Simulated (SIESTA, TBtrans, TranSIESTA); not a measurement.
# 11 atomic layers of GaAs(001), As-terminated, between Pt(100) leads (relaxed at zero bias, lead layers held): electron transport, part 2 of 4

Which level of theory is enough for the transmission of 11 atomic layers of GaAs(001), As-terminated, between Pt(100) leads (relaxed at zero bias, lead layers held)? The current runs along the third cell vector; the first and last atoms are layers of the leads.

SIESTA 5.4.2, TranSIESTA 5.4.2 and TBtrans 5.4.2; PBE, numerical atomic orbitals (DZP), PseudoDojo norm-conserving files converted to PSML; other levels are named step by step (the session's first sound run).

So far. Step 2 (Relaxing the channel): The path lists 6 of the run's 7 geometries; the energy of the last one is missing from the table. From the first geometry to the last the energy changes by -0.363 eV. Step 3 (Bulk run of the lead): SIESTA lists orbital radii in bohr. The longest on the lead's atoms, 6.39 bohr, is 3.38 Å, so two such orbitals overlap up to 6.77 Å; the nearest atoms of layers two apart are 10.12 Å apart.

## 4. Self-consistent junction, 0 V

This step: PBE, numerical atomic orbitals (DZP), PseudoDojo norm-conserving files converted to PSML; open system by non-equilibrium Green functions (TranSIESTA 5.4.2).

System of this step: 11 atomic layers of GaAs(001), As-terminated, between Pt(100) leads as built, then relaxed. The cell holds 37 atoms: 26 Pt, 6 As and 5 Ga. Its edges and angles: a = 3.970 Å, b = 3.970 Å, c = 41.951 Å, α = 90.0°, β = 90.0°, γ = 90.0°. Regions: left electrode layer, 8 atoms (8 Pt); scattering region, 21 atoms (10 Pt, 6 As and 5 Ga); right electrode layer, 8 atoms (8 Pt). The structure's axis is c.

The scattering region is made self-consistent with the leads attached; the density comes from a contour in the complex plane, and the charge is free to flow in or out.

Contents of DEV.fdf:

```
SystemLabel DEV
NumberOfAtoms 37
NumberOfSpecies 3
%block ChemicalSpeciesLabel
  1 78 Pt
  2 33 As
  3 31 Ga
%endblock ChemicalSpeciesLabel
LatticeConstant 1.0 Ang
%block LatticeVectors
  3.970000 0.000000 0.000000
  0.000000 3.970000 0.000000
  0.000000 0.000000 41.950646
%endblock LatticeVectors
AtomicCoordinatesFormat Ang
%block AtomicCoordinatesAndAtomicSpecies
  0.000000 0.000000 0.992500 1
  1.985000 1.985000 0.992500 1
  1.985000 0.000000 2.977500 1
  0.000000 1.985000 2.977500 1
  0.000000 0.000000 4.962500 1
  1.985000 1.985000 4.962500 1
  1.985000 0.000000 6.947500 1
  0.000000 1.985000 6.947500 1
  -0.000000 -0.000000 8.948278 1
  1.985000 1.985000 8.887004 1
  1.985000 -0.000000 10.824431 1
  -0.000000 1.985000 11.021193 1
  0.000000 0.000000 12.560031 2
  1.985000 0.000000 14.147209 3
  1.985000 1.985000 15.603367 2
  0.000000 1.985000 17.070634 3
  -0.000000 -0.000000 18.523638 2
  1.985000 -0.000000 19.983209 3
  1.985000 1.985000 21.442776 2
  0.000000 1.985000 22.895649 3
  0.000000 0.000000 24.362992 2
  1.985000 -0.000000 25.819160 3
  1.985000 1.985000 27.406868 2
  1.985000 0.000000 29.146365 1
  -0.000000 1.985000 28.946256 1
  -0.000000 -0.000000 31.086350 1
  1.985000 1.985000 31.024187 1
  1.985000 -0.000000 33.015899 1
  0.000000 1.985000 33.044371 1
  0.000000 0.000000 35.003146 1
  1.985000 1.985000 35.003146 1
  1.985000 0.000000 36.988146 1
  0.000000 1.985000 36.988146 1
  0.000000 0.000000 38.973146 1
  1.985000 1.985000 38.973146 1
  1.985000 0.000000 40.958146 1
  0.000000 1.985000 40.958146 1
%endblock AtomicCoordinatesAndAtomicSpecies
XC.Functional GGA
XC.Authors PBE
PAO.BasisSize DZP
PAO.EnergyShift 0.01 Ry
PAO.SplitNorm 0.15
Mesh.Cutoff 300 Ry
ElectronicTemperature 300 K
Spin non-polarized
MaxSCFIterations 200
SCF.MustConverge true
SCF.DM.Tolerance 0.002
SCF.H.Tolerance 0.03 eV
TS.SCF.DM.Tolerance 0.0001
TS.SCF.H.Tolerance 2.205e-04 Ry
SCF.Mixer.Method Pulay
SCF.Mixer.Weight 0.05
SCF.Mixer.History 10
WriteMullikenPop 1
%block kgrid.MonkhorstPack
  8 0 0 0.0
  0 8 0 0.0
  0 0 2 0.0
%endblock kgrid.MonkhorstPack
%block TS.Elecs
  Left
  Right
%endblock TS.Elecs
%block TS.Elec.Left
  HS ELEC.TSHS
  DM-init bulk
  chemical-potential Left
  semi-inf-direction -A3
  electrode-position 1
  bulk true
  Eta 0.0001 eV
  Out-of-core false
  tbt.Out-of-core false
%endblock TS.Elec.Left
%block TS.Elec.Right
  HS ELEC.TSHS
  DM-init bulk
  chemical-potential Right
  semi-inf-direction +A3
  electrode-position end -1
  bulk true
  Eta 0.0001 eV
  Out-of-core false
  tbt.Out-of-core false
%endblock TS.Elec.Right
%block TS.ChemPots
  Left
  Right
%endblock TS.ChemPots
%block TS.ChemPot.Left
  mu V/2
  contour.eq
    begin
      C-Left
      T-Left
    end
%endblock TS.ChemPot.Left
%block TS.Contour.C-Left
  part circle
  from -120.0 eV + V/2 to -10 kT + V/2
  points 40
  method g-legendre
%endblock TS.Contour.C-Left
%block TS.Contour.T-Left
  part tail
  from prev to inf
  points 10
  method g-fermi
%endblock TS.Contour.T-Left
%block TS.ChemPot.Right
  mu -V/2
  contour.eq
    begin
      C-Right
      T-Right
    end
%endblock TS.ChemPot.Right
%block TS.Contour.C-Right
  part circle
  from -120.0 eV - V/2 to -10 kT - V/2
  points 40
  method g-legendre
%endblock TS.Contour.C-Right
%block TS.Contour.T-Right
  part tail
  from prev to inf
  points 10
  method g-fermi
%endblock TS.Contour.T-Right
TS.Elecs.Neglect.Principal true
TS.Contours.Eq.Pole 2.5 eV
%block TS.Contours.nEq
  neq
%endblock TS.Contours.nEq
%block TS.Contour.nEq.neq
  part line
  from -|V|/2 - 5 kT to |V|/2 + 5 kT
  delta 0.02 eV
  method mid-rule
%endblock TS.Contour.nEq.neq
Diag.ParallelOverK true
SaveElectrostaticPotential true
DM.UseSaveDM true
SolutionMethod transiesta
TS.Voltage 0 eV
TS.SCF.dQ.Converge false
TS.Contours.nEq.Eta 0.005 eV
```

The run is started by

```sh
OMP_NUM_THREADS=1 mpirun -n 4 siesta DEV.fdf > dzp.scf0.out
```

Output:

```text
[set-up: chosen lines alone; mixer, timer, moment and ruler lines and repeats of a warning are left out throughout]
                           *  WELCOME TO SIESTA  *
reinit: Reading from file DEV.fdf
reinit: System Label: DEV
Semicore shell(s) with  8 electrons included in the valence for Pt
Semicore shell(s) with 10 electrons included in the valence for As
Semicore shell(s) with 10 electrons included in the valence for Ga
# WARNING: This information might be incomplete!
siesta: System type = bulk
initatomlists: Number of atoms, orbitals, and projectors:     37   692  1030
redata: Spin configuration                          = none
redata: Mesh Cutoff                                 =   300.0000 Ry
redata: Max. number of SCF Iter                     =      200
Total number of electrons:   623.000000
siesta: k-grid: Number of k-points = 77
Electrode: Left has very few k-points in the semi-infinite direction, at least 20 is recommended.
ts: Voltage                                         =    0.0000 Volts
ts: Electronic temperature                          =  300.000000 K
ts: Solution method                                 =    BTD
ts:           >> Electrodes <<
ts: >> Left
ts:   Semi-infinite direction for electrode         = negative wrt. E3
ts:   Chemical shift                                =    0.000000 eV
ts:   Electronic temperature                        =  300.000000 K
ts:   Bulk H, S in electrode region                 =    T
ts: >> Right
ts:   Semi-infinite direction for electrode         = positive wrt. E3
ts:   Chemical shift                                =    0.000000 eV
ts:   Electronic temperature                        =  300.000000 K
ts:   Bulk H, S in electrode region                 =    T
ts:            >> Residual contour <<
ts:    Number of poles                              =   16
ts:          >> Equilibrium contour <<
 Left principal cell is perfect!
 Right principal cell is perfect!
Attempting to read DM, EDM from TSDE file... Failed...
Attempting to read DM from file... Failed...
transiesta: Initialization run using siesta
InitMesh: MESH = 48 x 48 x 450 = 1036800
InitMesh: Mesh cutoff (required, used) =   300.000   318.017 Ry
[...]
iscf     Eharris(eV)        E_KS(eV)     FreeEng(eV)     dDmax    Ef(eV) dHmax(eV)
   scf:    1  -105696.330391  -115287.048623  -115287.131455  0.996952  0.082295915.146193
   scf:    2   707119.895557   133959.490178   133959.376273 43.058911 20.668586**********
   scf:    3  -165825.394165  -116685.733750  -116685.806029 43.143051  0.013976749.400478
   scf:    4  -116265.038316  -118559.677415  -118559.743663  0.630695  0.334395430.547953
   scf:    5  -119573.389473  -119857.306648  -119857.395047  0.384790  0.246206162.671149
   scf:    6  -119071.770655  -119837.870890  -119837.961620  0.364056 -0.463409147.014271
   scf:    7  -120100.196178  -119998.236793  -119998.335098  0.118672 -0.413457 70.008772
   scf:    8  -119052.747351  -119783.677005  -119783.772205  0.330321 -0.377640195.756817
   scf:    9  -119911.057351  -120042.852662  -120042.953616  0.222964 -0.915058 37.693036
   scf:   10  -120063.502822  -120055.446041  -120055.549389  0.106809 -1.302386 30.735911
   scf:   11  -119893.427371  -120026.079710  -120026.184358  0.241502 -2.241344 84.012811
   scf:   12  -119814.621205  -120021.667597  -120021.779887  0.157654 -2.271605 78.902003
   scf:   13  -120028.128521  -120071.304415  -120071.415272  0.146136 -2.583178 27.724147
   scf:   14  -120066.711512  -120075.359810  -120075.470517  0.038709 -2.630118 12.840496
   scf:   15  -120076.410576  -120076.870982  -120076.984076  0.030201 -2.696318  2.162085
   scf:   16  -120075.416666  -120076.506225  -120076.618843  0.012150 -2.734434  7.815187
   scf:   17  -120076.802931  -120076.961119  -120077.074527  0.010274 -2.742623  1.474025
   scf:   18  -120076.976014  -120076.975345  -120077.088732  0.001800 -2.747762  0.410676
   scf:   19  -120076.977453  -120076.977378  -120077.090879  0.002381 -2.745952  0.646568
   scf:   20  -120076.975546  -120076.980766  -120077.094558  0.005579 -2.744384  0.681787
   scf:   21  -120076.982227  -120076.983696  -120077.097724  0.002520 -2.752303  0.416305
   scf:   22  -120076.985340  -120076.984594  -120077.098804  0.002696 -2.754215  0.416740
   scf:   23  -120076.985870  -120076.986896  -120077.101208  0.003922 -2.744774  0.297771
   scf:   24  -120076.987135  -120076.987345  -120077.101759  0.001352 -2.745725  0.058324
[... further lines left out ...]
ts-q:   333.715   142.615     1.323   142.615     1.362  0.160E-01
ts-scf:   19  -139705.879514  -139705.684053  -139705.684053  0.003741 -2.746694  0.128245
ts-q:   333.705   142.615     1.320   142.615     1.362  0.215E-02
ts-scf:   20  -139705.585776  -139705.635883  -139705.635883  0.004462 -2.746694  0.151770
ts-q:   333.706   142.615     1.319   142.615     1.366  0.570E-02
ts-scf:   21  -139705.812349  -139705.724221  -139705.724221  0.000710 -2.746694  0.084110
ts-q:   333.703   142.615     1.323   142.615     1.365  0.552E-02
ts-scf:   22  -139706.347637  -139706.036167  -139706.036167  0.002610 -2.746694  0.124689
ts-q:   333.704   142.615     1.323   142.615     1.367  0.891E-02
ts-scf:   23  -139706.238691  -139706.137393  -139706.137393  0.000642 -2.746694  0.010405
ts-q:   333.704   142.615     1.323   142.615     1.367  0.883E-02
ts-scf:   24  -139706.217831  -139706.177617  -139706.177617  0.000323 -2.746694  0.010078
ts-q:   333.703   142.615     1.323   142.615     1.368  0.893E-02
ts-scf:   25  -139706.233832  -139706.205721  -139706.205721  0.000224 -2.746694  0.007009
ts-q:   333.703   142.615     1.323   142.615     1.367  0.888E-02
ts-scf:   26  -139706.222922  -139706.214324  -139706.214324  0.000400 -2.746694  0.007565
ts-q:   333.703   142.615     1.323   142.615     1.368  0.905E-02
ts-scf:   27  -139706.222715  -139706.218511  -139706.218511  0.000274 -2.746694  0.005466
ts-q:   333.704   142.615     1.323   142.615     1.368  0.906E-02
ts-scf:   28  -139706.193570  -139706.206041  -139706.206041  0.000211 -2.746694  0.006684
ts-q:   333.703   142.615     1.323   142.615     1.368  0.876E-02
ts-scf:   29  -139706.140490  -139706.173281  -139706.173281  0.000338 -2.746694  0.003439
ts-q:   333.704   142.615     1.323   142.615     1.367  0.879E-02
ts-scf:   30  -139706.167388  -139706.170333  -139706.170333  0.000028 -2.746694  0.001704
SCF Convergence by DM+H criterion
max |DM_out - DM_in|         :     0.0000281072
max |H_out - H_in|      (eV) :     0.0017044059
     Q(TS) - Q(dev)          :     0.0087868551
SCF cycle converged after 30 iterations
[...]
siesta: E_KS(eV) =          -120075.8967
[...]
Max    2.745427    constrained
[...]
Max    2.745427    constrained
[...]
transiesta: Charge distribution, target =    623.00000
Total charge                  [Q]  :    623.00879
Device                        [D]  :    333.70356
Left                          [E1] :   142.61487
Left                 / device [C1] :     1.32290
Right                         [E2] :   142.61487
Right                / device [C2] :     1.36745
Other                         [O]  :      1.38513
Excess charge                [dQ]  :  8.78686E-03
[...]
siesta: Final energy (eV):
siesta:  Band Struct. =  -19100.012487
siesta:       Kinetic =   47343.876613
siesta:       Hartree =  170069.956139
siesta:         Edftu =       0.000000
siesta:       Eso     =       0.000000
siesta:    Ext. field =       0.000000
siesta:         Exch. =  -22169.391426
siesta:         Corr. =   -1368.082770
siesta:     Bulk bias =       0.000000
siesta:   Exch.-corr. =  -23537.474196
siesta:  Ion-electron = -390075.797163
siesta:       Ion-ion =   76123.541871
siesta:       Ekinion =       0.000000
siesta: D3 dispersion =       0.000000
siesta:         Total = -120075.896737
ts:         E-dN  =       0.000000
ts:     Band Stru =   -9568.128703
ts:       Kinetic =   31160.606210
ts:      Ion-elec = -393522.800356
ts:         Total = -139706.170333
siesta:         Fermi =      -2.746694
[...]
WARNING: BASIS_ENTHALPY and BASIS_HARRIS_ENTHALPY files are deprecated. They will be removed in future releases.
[...]
Job completed
Job completed
```

It took 55 min on 4 MPI ranks of Arm Neoverse V1, shared host; peak memory 1.7 GiB.

Numbers from this step:

```yaml
orbitals: 692
excess_charge_of_the_open_region: 0.00879 e
```

The open region is not held to a fixed charge; it ends 0.0088 electron over neutrality, which is small.

## 5. Transmission at zero bias

This step: PBE, numerical atomic orbitals (DZP), PseudoDojo norm-conserving files converted to PSML; open system by non-equilibrium Green functions (TBtrans 5.4.2).

T(E) comes from the Green function of the saved Hamiltonian with both leads attached, energy by energy.

Contents of TBT.fdf:

```
TS.Voltage 0 eV
%block TBT.k
  14 0 0 0.0
  0 14 0 0.0
  0 0 1 0.0
%endblock TBT.k
%block TBT.Contour.line
  from -0.62 eV to 0.62 eV
  delta 0.04 eV
  method mid-rule
%endblock TBT.Contour.line
TBT.T.Bulk true
TBT.DOS.Gf true
TBT.T.Eig 0
TBT.Elecs.Eta 0.0001 eV
%include DEV.fdf
```

The run is started by

```sh
OMP_NUM_THREADS=1 mpirun -n 4 tbtrans TBT.fdf > dzp.tbt0.out
```

Output:

```text
[set-up: chosen lines alone; mixer, timer, moment and ruler lines and repeats of a warning are left out throughout]
                           *  WELCOME TO TBtrans  *
reinit: Reading from file TBT.fdf
reinit: System Label: DEV
tbt: Number of transport k-points = 100
tbt: Electronic temperature (reference)             =  300.0000 K
tbt: No applied bias
tbt:           >> Electrodes <<
tbt: >> Left
tbt:   Chemical shift                               =    0.000000 eV
tbt:   Electronic temperature                       =  300.000000 K
tbt:   Electrode self-energy imaginary Eta          =  0.1000E-03 eV
tbt: >> Right
tbt:   Chemical shift                               =    0.000000 eV
tbt:   Electronic temperature                       =  300.000000 K
tbt:   Electrode self-energy imaginary Eta          =  0.1000E-03 eV
ts:              >> TBtrans contour <<
 Left principal cell is perfect!
 Right principal cell is perfect!
Region (21): [A]-device
  [ 9 -- 29 ]
  [ 1 -- 8 ]
  [ 9 -- 14 ]
  [ 30 -- 37 ]
  [ 23 -- 29 ]
Region (4): [TRI] device region
tbt: [memory] sum of electrode and sparse: 15.511 MB
tbt: Estimated file size of DEV.TBT.nc: 8.229 MB
[...]
Currents (ensure entire Fermi function window):
Left -> Right, V [V] / I [A]:  0.00000     V /  0.00000     A
Left -> Right, V [V] / P [W]:  0.00000     V /  0.00000     W
```

Run time: 5.1 min. Hardware: 4 MPI ranks; peak memory 0.24 GiB.

This step gave:

- transmission at the Fermi level: 0.07363
- open channels of the lead: 4.118
- conductance: 0.06334 G₀
- conductance per area: 3.11e13 S/m²

One spin. Transmission against energy, zero at the Fermi level:

```tsv
energy (eV)	transmission
-0.600	0.0362
-0.560	0.0364
-0.520	0.0354
-0.480	0.0374
-0.440	0.0447
-0.400	0.0453
-0.360	0.0440
-0.320	0.0463
-0.280	0.0674
-0.240	0.0743
-0.200	0.0538
-0.160	0.0500
-0.120	0.0567
-0.080	0.0562
-0.040	0.0535
0.000	0.0736
0.040	0.0598
0.080	0.0647
0.120	0.0732
0.160	0.0899
0.200	0.0733
0.240	0.0683
0.280	0.0726
0.320	0.0847
0.360	0.0557
0.400	0.0567
0.440	0.0621
0.480	0.0681
0.520	0.0744
0.560	0.0823
0.600	0.0935
```

At the mean Fermi level; k in fractions of b1, b2. Transmission by k, the first 40 of 100 rows:

```tsv
k1	k2	weight	t
-0.4286	0	0.0102	0.1448
-0.3571	0	0.0102	0.1149
-0.2857	0	0.0102	0.1852
-0.2143	0	0.0102	0.08671
-0.1429	0	0.0102	0.1194
-0.07143	0	0.0102	0.4694
0	0	0.005102	0.5994
0.5	0	0.005102	0.2159
-0.4286	0.07143	0.0102	0.1199
-0.3571	0.07143	0.0102	0.06165
-0.2857	0.07143	0.0102	0.1045
-0.2143	0.07143	0.0102	0.1239
-0.1429	0.07143	0.0102	0.6235
-0.07143	0.07143	0.0102	0.06642
0	0.07143	0.0102	0.4578
0.07143	0.07143	0.0102	0.06642
0.1429	0.07143	0.0102	0.6235
0.2143	0.07143	0.0102	0.1239
0.2857	0.07143	0.0102	0.1045
0.3571	0.07143	0.0102	0.06165
0.4286	0.07143	0.0102	0.1199
0.5	0.07143	0.0102	0.2173
-0.4286	0.1429	0.0102	0.008651
-0.3571	0.1429	0.0102	0.00384
-0.2857	0.1429	0.0102	0.006873
-0.2143	0.1429	0.0102	0.01809
-0.1429	0.1429	0.0102	0.03723
-0.07143	0.1429	0.0102	0.3638
0	0.1429	0.0102	0.1182
0.07143	0.1429	0.0102	0.3638
0.1429	0.1429	0.0102	0.03723
0.2143	0.1429	0.0102	0.01809
0.2857	0.1429	0.0102	0.006873
0.3571	0.1429	0.0102	0.00384
0.4286	0.1429	0.0102	0.008651
0.5	0.1429	0.0102	0.01524
-0.4286	0.2143	0.0102	5.96e-4
-0.3571	0.2143	0.0102	4.95e-4
-0.2857	0.2143	0.0102	0.002295
-0.2143	0.2143	0.0102	0.003793
```

Mulliken DOS an atom, one spin over height of the atomic layer and energy from the Fermi level.

Ten even steps from '0' (0.02 states/eV) to '9' (1.34 states/eV), each cell a mean:
```
1110000000001111
1100000000000110
1100000000000110
2110000000001111
2110000000001121
4210000000001233
3310000000001333
4210000000001334
5200000000000246
5300000000000257
6300000000000367
6300000000000368
7300000000000368
7300000000000379
7400000000000479
7501000000010577
7401000000010467
6401000000000456
6401000000010455
6300000000000355
6400000000000465
6400000000000455
```
Columns: height of the atomic layer (Å) from 8.92 to 33.0 (not evenly spaced); rows upwards: energy from the Fermi level (eV) from -0.6 to 0.6.

One spin. Open channels of the lead against energy, zero at the Fermi level:

```tsv
energy (eV)	open channels of the lead
-0.600	4.26
-0.560	4.46
-0.480	4.26
-0.440	4.26
-0.360	4.38
-0.320	4.53
-0.240	4.79
-0.200	5.02
-0.160	4.99
-0.080	4.75
-0.040	4.44
0.000	4.12
0.040	3.74
0.080	3.53
0.160	2.80
0.200	2.47
0.240	2.45
0.320	2.37
0.360	1.88
0.440	1.87
0.480	1.58
0.560	1.58
0.600	1.62
```

One spin; device region. The density of states, device by energy, zero at the Fermi level; read off at these points:

```tsv
energy (eV)	density of states, device (states/eV)
-0.600	7.65
-0.560	8.34
-0.480	7.52
-0.440	7.92
-0.360	8.34
-0.320	8.74
-0.240	10.1
-0.200	10.2
-0.160	9.84
-0.080	8.75
-0.040	8.53
0.000	8.49
0.040	8.35
0.080	7.64
0.160	6.59
0.200	6.00
0.240	5.89
0.320	5.74
0.360	3.90
0.440	3.03
0.480	2.61
0.560	2.60
0.600	2.92
```

The conductance is 0.0633 G0. That is a thermal mean; T at the Fermi level itself gives 0.0736 G0, and T(E) is not smooth near it. By hand: With G0 = 2e²/h = 77.48 µS, G = 0.0633 × 77.48 µS = 4.91 µS, a resistance of 204 kΩ a cell. Per area that is a resistance of 0.0321 Ω µm².

## 6. The junction at zero bias, case periodic cell

This step: PBE, numerical atomic orbitals (DZP), PseudoDojo norm-conserving files converted to PSML; periodic run of the junction (SIESTA 5.4.2).

Changed here: periodic cell. A periodic run needs no contour and no self-energies in its cycle; at zero bias it agrees with the open one where the leads screen well.

Changes to DEV.fdf since step 4:

```diff
@@ -64,6 +64,4 @@
 SCF.MustConverge true
-SCF.DM.Tolerance 0.002
-SCF.H.Tolerance 0.03 eV
-TS.SCF.DM.Tolerance 0.0001
-TS.SCF.H.Tolerance 2.205e-04 Ry
+SCF.DM.Tolerance 0.0001
+SCF.H.Tolerance 0.001 eV
 SCF.Mixer.Method Pulay
@@ -161,5 +159,3 @@
 DM.UseSaveDM true
-SolutionMethod transiesta
-TS.Voltage 0 eV
-TS.SCF.dQ.Converge false
-TS.Contours.nEq.Eta 0.005 eV
+SolutionMethod diagon
+TS.HS.Save true
```

The run is started by

```sh
OMP_NUM_THREADS=1 mpirun -n 4 siesta DEV.fdf > periodic.scf0.out
```

Output:

```text
[...]
initatomlists: Number of atoms, orbitals, and projectors:     37   692  1030
siesta: k-grid: Number of k-points = 77
Attempting to read DM from file... Failed...
InitMesh: MESH = 48 x 48 x 450 = 1036800
[...]
iscf     Eharris(eV)        E_KS(eV)     FreeEng(eV)     dDmax    Ef(eV) dHmax(eV)
[...]
scf:   37  -120076.987343  -120076.987345  -120077.102035  0.000009 -2.629183  0.001341
   scf:   38  -120076.987344  -120076.987345  -120077.102035  0.000008 -2.629174  0.001259
   scf:   39  -120076.987342  -120076.987343  -120077.102035  0.000010 -2.629180  0.001371
   scf:   40  -120076.987334  -120076.987339  -120077.102035  0.000023 -2.629196  0.000632
[...]
SCF Convergence by DM+H criterion
max |DM_out - DM_in|         :     0.0000227828
max |H_out - H_in|      (eV) :     0.0006322305
SCF cycle converged after 40 iterations
siesta:         Total = -120076.987339
siesta:         Fermi =      -2.629196
Job completed
```

Run time: 18 min. Hardware: 4 MPI ranks; peak memory 1.7 GiB.

Counted from each run's Fermi level, the end layer's on-site energies lie 0.0042 eV from those of the bulk electrode, a small step on average.

[end of part 2 of 4]

[Logs are printed without paths, hosts, clocks, repeated set-up lines and the standing remarks that a program may print on its own settings, such as how far it seeks lower states.]

[Hosts, paths, dates, database ids (printed as entryN), source tags and the programs' standing remarks are cut or masked in the printed files.]

[The hand estimate by Mott's formula is printed only where it lies within 25 % of the full integral.]
